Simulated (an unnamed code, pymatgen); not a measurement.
**MoS: diffraction from a script**

Wanted: positions, intensities and indices of the lines of MoS. A made-up structure: cell and coordinates come from a PBE relaxation of a made-up starting structure.

Library: pymatgen 2026.9.24; kinematic powder X-ray diffraction, neutral independent atoms without anomalous dispersion, Lorentz-polarisation factor of an unpolarised beam without monochromator.

## Run 1: Ag Kα (mean) X-rays, λ = 0.560885 Å

Contents of run.py:

```python
from pymatgen.analysis.diffraction.xrd import XRDCalculator
from pymatgen.core import Lattice, Structure

s = Structure.from_spacegroup(
    "P-1", Lattice.from_parameters(3.56882, 3.57019, 10.5118, 80.28027, 85.75107, 75.26486),
    ["Mo", "S"],
    [[0.69199, 0.66945, 0.56022],
     [0.69148, 0.7552, 0.33005]], tol=1e-3)
print(s.composition.formula, "|", len(s), "sites | density %.3f g/cm^3" % s.density)
calc = XRDCalculator(wavelength="AgKa", debye_waller_factors={"Mo": 0.22, "S": 0.42})
pat = calc.get_pattern(s, two_theta_range=(0, 15))
print("two_theta,d_spacing,intensity,reflections")
for tt, d, i, hkls in zip(pat.x, pat.d_hkls, pat.y, pat.hkls):
    if i < 0.5:
        continue
    print(f"{tt:.3f},{d:.4f},{i:.2f}," + " ".join("(" + " ".join(map(str, h["hkl"])) + ")x%d" % h["multiplicity"] for h in hkls))
```

```console
$ python run.py
```

```text
Mo2 S2 | 4 sites | density 3.332 g/cm^3
two_theta,d_spacing,intensity,reflections
3.104,10.3554,100.00,(0 0 1)x2
6.210,5.1777,5.06,(0 0 2)x2
9.326,3.4496,1.60,(1 0 0)x2
9.433,3.4108,1.50,(0 1 0)x2
9.461,3.4005,1.21,(0 1 1)x2
9.734,3.3053,0.68,(1 0 1)x2
9.927,3.2412,1.20,(1 0 -1)x2
10.382,3.0995,1.14,(0 1 -1)x2
11.380,2.8285,1.34,(1 0 -2)x2
11.465,2.8076,3.58,(1 1 1)x2
11.525,2.7932,3.73,(1 1 0)x2
12.084,2.6643,1.61,(0 1 -2)x2
12.195,2.6401,1.24,(0 1 3)x2
12.227,2.6334,1.83,(1 1 2)x2
12.393,2.5982,1.06,(1 1 -1)x2
12.981,2.4809,2.04,(1 0 3)x2
13.415,2.4011,2.15,(1 0 -3)x2
13.674,2.3557,1.11,(1 1 3)x2
14.275,2.2570,2.38,(0 1 -3)x2
14.408,2.2364,2.82,(0 1 4)x2
14.832,2.1728,3.35,(1 -1 0)x2
14.914,2.1608,2.99,(1 -1 -1)x2
```

Run time: 1.4 s on 4 threads of Arm Neoverse V1, with other jobs on the host, peak memory 0.2 GiB.

22 lines are printed; the strongest is 001 at 3.10° (d = 10.355 Å).

## Run 2: Ag Kα (mean) X-rays, λ = 0.560885 Å

Contents of sample.cif:

```cif
data_sample
_cell_length_a 3.58666
_cell_length_b 3.57134
_cell_length_c 10.51209
_cell_angle_alpha 80.2727
_cell_angle_beta 85.7299
_cell_angle_gamma 75.1944
_space_group_name_H-M_alt 'P 1'
_space_group_IT_number 1
loop_
_space_group_symop_operation_xyz
  'x,y,z'
loop_
_atom_site_label
_atom_site_type_symbol
_atom_site_fract_x
_atom_site_fract_y
_atom_site_fract_z
_atom_site_occupancy
  Mo1 Mo 0.69199 0.66945 0.56022 1
  Mo2 Mo 0.30801 0.33055 0.43978 1
  S1 S 0.69148 0.75520 0.33005 1
  S2 S 0.30852 0.24480 0.66995 1
```

Changes to run.py:

```diff
@@ -2 +2 @@
-from pymatgen.core import Lattice, Structure
+from pymatgen.core import Structure
@@ -4,5 +4 @@
-s = Structure.from_spacegroup(
-    "P-1", Lattice.from_parameters(3.56882, 3.57019, 10.5118, 80.28027, 85.75107, 75.26486),
-    ["Mo", "S"],
-    [[0.69199, 0.66945, 0.56022],
-     [0.69148, 0.7552, 0.33005]], tol=1e-3)
+s = Structure.from_file("sample.cif")
```

```console
$ python run.py
```

```text
Mo2 S2 | 4 sites | density 3.315 g/cm^3
two_theta,d_spacing,intensity,reflections
3.104,10.3554,100.00,(0 0 1)x2
6.210,5.1777,5.06,(0 0 2)x2
9.283,3.4657,1.62,(1 0 0)x2
9.433,3.4108,1.50,(0 1 0)x2
9.461,3.4005,1.21,(0 1 1)x2
9.693,3.3195,0.69,(1 0 1)x2
9.887,3.2545,1.22,(1 0 -1)x2
10.382,3.0995,1.14,(0 1 -1)x2
11.345,2.8373,1.35,(1 0 -2)x2
11.430,2.8163,3.61,(1 1 1)x2
11.489,2.8017,3.76,(1 1 0)x2
12.084,2.6643,1.61,(0 1 -2)x2
12.193,2.6405,1.85,(1 1 2)x2
12.195,2.6401,1.24,(0 1 3)x2
12.360,2.6051,1.06,(1 1 -1)x2
12.950,2.4869,2.05,(1 0 3)x2
13.384,2.4065,2.17,(1 0 -3)x2
13.644,2.3609,1.12,(1 1 3)x2
14.275,2.2570,2.38,(0 1 -3)x2
14.408,2.2364,2.82,(0 1 4)x2
14.804,2.1768,3.37,(1 -1 0)x2
14.887,2.1648,3.01,(1 -1 -1)x2
```

Run time: 1.4 s on 4 threads of Arm Neoverse V1, on a shared host, peak memory 0.2 GiB.

22 lines are printed; the strongest is 001 at 3.10° (d = 10.355 Å), with strain component xx, fractional coordinates held, strain = 0.005.

## Run 3: Ag Kα (mean) X-rays, λ = 0.560885 Å

sample.cif:

```cif
data_sample
_cell_length_a 3.60451
_cell_length_b 3.57251
_cell_length_c 10.51238
_cell_angle_alpha 80.2652
_cell_angle_beta 85.7087
_cell_angle_gamma 75.1240
_space_group_name_H-M_alt 'P 1'
_space_group_IT_number 1
loop_
_space_group_symop_operation_xyz
  'x,y,z'
loop_
_atom_site_label
_atom_site_type_symbol
_atom_site_fract_x
_atom_site_fract_y
_atom_site_fract_z
_atom_site_occupancy
  Mo1 Mo 0.69199 0.66945 0.56022 1
  Mo2 Mo 0.30801 0.33055 0.43978 1
  S1 S 0.69148 0.75520 0.33005 1
  S2 S 0.30852 0.24480 0.66995 1
```

```console
$ python run.py
```

```text
Mo2 S2 | 4 sites | density 3.299 g/cm^3
two_theta,d_spacing,intensity,reflections
3.104,10.3554,100.00,(0 0 1)x2
6.210,5.1777,5.06,(0 0 2)x2
9.240,3.4818,1.64,(1 0 0)x2
9.433,3.4108,1.50,(0 1 0)x2
9.461,3.4005,1.21,(0 1 1)x2
9.651,3.3336,0.69,(1 0 1)x2
9.846,3.2679,1.23,(1 0 -1)x2
10.382,3.0995,1.14,(0 1 -1)x2
11.310,2.8461,1.36,(1 0 -2)x2
11.395,2.8249,3.63,(1 1 1)x2
11.455,2.8102,3.79,(1 1 0)x2
12.084,2.6643,1.61,(0 1 -2)x2
12.161,2.6476,1.86,(1 1 2)x2
12.195,2.6401,1.24,(0 1 3)x2
12.328,2.6119,1.07,(1 1 -1)x2
12.919,2.4928,2.06,(1 0 3)x2
13.354,2.4119,2.18,(1 0 -3)x2
13.615,2.3659,1.12,(1 1 3)x2
14.275,2.2570,2.38,(0 1 -3)x2
14.408,2.2364,2.82,(0 1 4)x2
14.777,2.1808,3.39,(1 -1 0)x2
14.860,2.1687,3.02,(1 -1 -1)x2
```

Run time: 1.4 s on 4 threads of Arm Neoverse V1, with other jobs on the host, peak memory 0.2 GiB.

22 lines are printed; the strongest is 001 at 3.10° (d = 10.355 Å), with strain component xx, fractional coordinates held, strain = 0.01.

## Run 4: Ag Kα (mean) X-rays, λ = 0.560885 Å

File sample.cif:

```cif
data_sample
_cell_length_a 3.64019
_cell_length_b 3.57485
_cell_length_c 10.51296
_cell_angle_alpha 80.2500
_cell_angle_beta 85.6664
_cell_angle_gamma 74.9833
_space_group_name_H-M_alt 'P 1'
_space_group_IT_number 1
loop_
_space_group_symop_operation_xyz
  'x,y,z'
loop_
_atom_site_label
_atom_site_type_symbol
_atom_site_fract_x
_atom_site_fract_y
_atom_site_fract_z
_atom_site_occupancy
  Mo1 Mo 0.69199 0.66945 0.56022 1
  Mo2 Mo 0.30801 0.33055 0.43978 1
  S1 S 0.69148 0.75520 0.33005 1
  S2 S 0.30852 0.24480 0.66995 1
```

```console
$ python run.py
```

```text
Mo2 S2 | 4 sites | density 3.266 g/cm^3
two_theta,d_spacing,intensity,reflections
3.104,10.3554,100.00,(0 0 1)x2
6.210,5.1777,5.06,(0 0 2)x2
9.155,3.5139,1.68,(1 0 0)x2
9.433,3.4108,1.50,(0 1 0)x2
9.461,3.4005,1.21,(0 1 1)x2
9.570,3.3618,0.71,(1 0 1)x2
9.767,3.2944,1.25,(1 0 -1)x2
10.382,3.0995,1.14,(0 1 -1)x2
11.240,2.8636,1.38,(1 0 -2)x2
11.326,2.8419,3.69,(1 1 1)x2
11.386,2.8270,3.85,(1 1 0)x2
12.084,2.6643,1.61,(0 1 -2)x2
12.096,2.6617,1.88,(1 1 2)x2
12.195,2.6401,1.24,(0 1 3)x2
12.264,2.6254,1.09,(1 1 -1)x2
12.858,2.5045,2.09,(1 0 3)x2
13.296,2.4225,2.21,(1 0 -3)x2
13.557,2.3759,1.14,(1 1 3)x2
14.275,2.2570,2.38,(0 1 -3)x2
14.408,2.2364,2.82,(0 1 4)x2
14.724,2.1886,3.42,(1 -1 0)x2
14.807,2.1764,3.05,(1 -1 -1)x2
```

Run time: 1.4 s on 4 threads of Arm Neoverse V1, on a shared host, peak memory 0.2 GiB.

22 lines are printed; the strongest is 001 at 3.10° (d = 10.355 Å), with strain component xx, fractional coordinates held, strain = 0.02.

## Run 5: Ag Kα (mean) X-rays, λ = 0.560885 Å

Changes to run.py:

```diff
@@ -2 +2 @@
-from pymatgen.core import Structure
+from pymatgen.core import Lattice, Structure
@@ -4 +4,5 @@
-s = Structure.from_file("sample.cif")
+s = Structure.from_spacegroup(
+    "P-1", Lattice.from_parameters(3.58666, 3.58804, 10.56436, 80.28027, 85.75107, 75.26486),
+    ["Mo", "S"],
+    [[0.69199, 0.66945, 0.56022],
+     [0.69148, 0.7552, 0.33005]], tol=1e-3)
```

```console
$ python run.py
```

```text
Mo2 S2 | 4 sites | density 3.282 g/cm^3
two_theta,d_spacing,intensity,reflections
3.088,10.4072,100.00,(0 0 1)x2
6.179,5.2036,5.07,(0 0 2)x2
9.280,3.4668,1.60,(1 0 0)x2
9.386,3.4278,1.50,(0 1 0)x2
9.414,3.4175,1.22,(0 1 1)x2
9.686,3.3219,0.68,(1 0 1)x2
9.878,3.2574,1.21,(1 0 -1)x2
10.331,3.1150,1.14,(0 1 -1)x2
11.324,2.8426,1.34,(1 0 -2)x2
11.408,2.8216,3.59,(1 1 1)x2
11.467,2.8072,3.74,(1 1 0)x2
12.024,2.6776,1.62,(0 1 -2)x2
12.135,2.6533,1.24,(0 1 3)x2
12.166,2.6465,1.84,(1 1 2)x2
12.331,2.6112,1.06,(1 1 -1)x2
12.916,2.4933,2.04,(1 0 3)x2
13.348,2.4131,2.16,(1 0 -3)x2
13.606,2.3675,1.11,(1 1 3)x2
14.204,2.2683,2.39,(0 1 -3)x2
14.336,2.2476,2.84,(0 1 4)x2
14.758,2.1837,3.37,(1 -1 0)x2
14.840,2.1716,3.00,(1 -1 -1)x2
```

It took 1.4 s on 4 threads of Arm Neoverse V1, with other jobs on the host, peak memory 0.2 GiB.

22 lines are printed; the strongest is 001 at 3.09° (d = 10.407 Å), with all axes scaled by 1.005.

**Reading.** The cell of run 1 is triclinic, P-1. In the true structure no condition holds for general hkl: the lattice is primitive. The space group sets no further condition on zones or rows. Absences alone leave P1 and P-1; intensities must choose among them.

[Logs are printed without paths, hosts, clocks, repeated set-up lines and the standing remarks that a program may print on its own settings, such as how far it seeks lower states.]

[A formula made up here can match a known compound.]
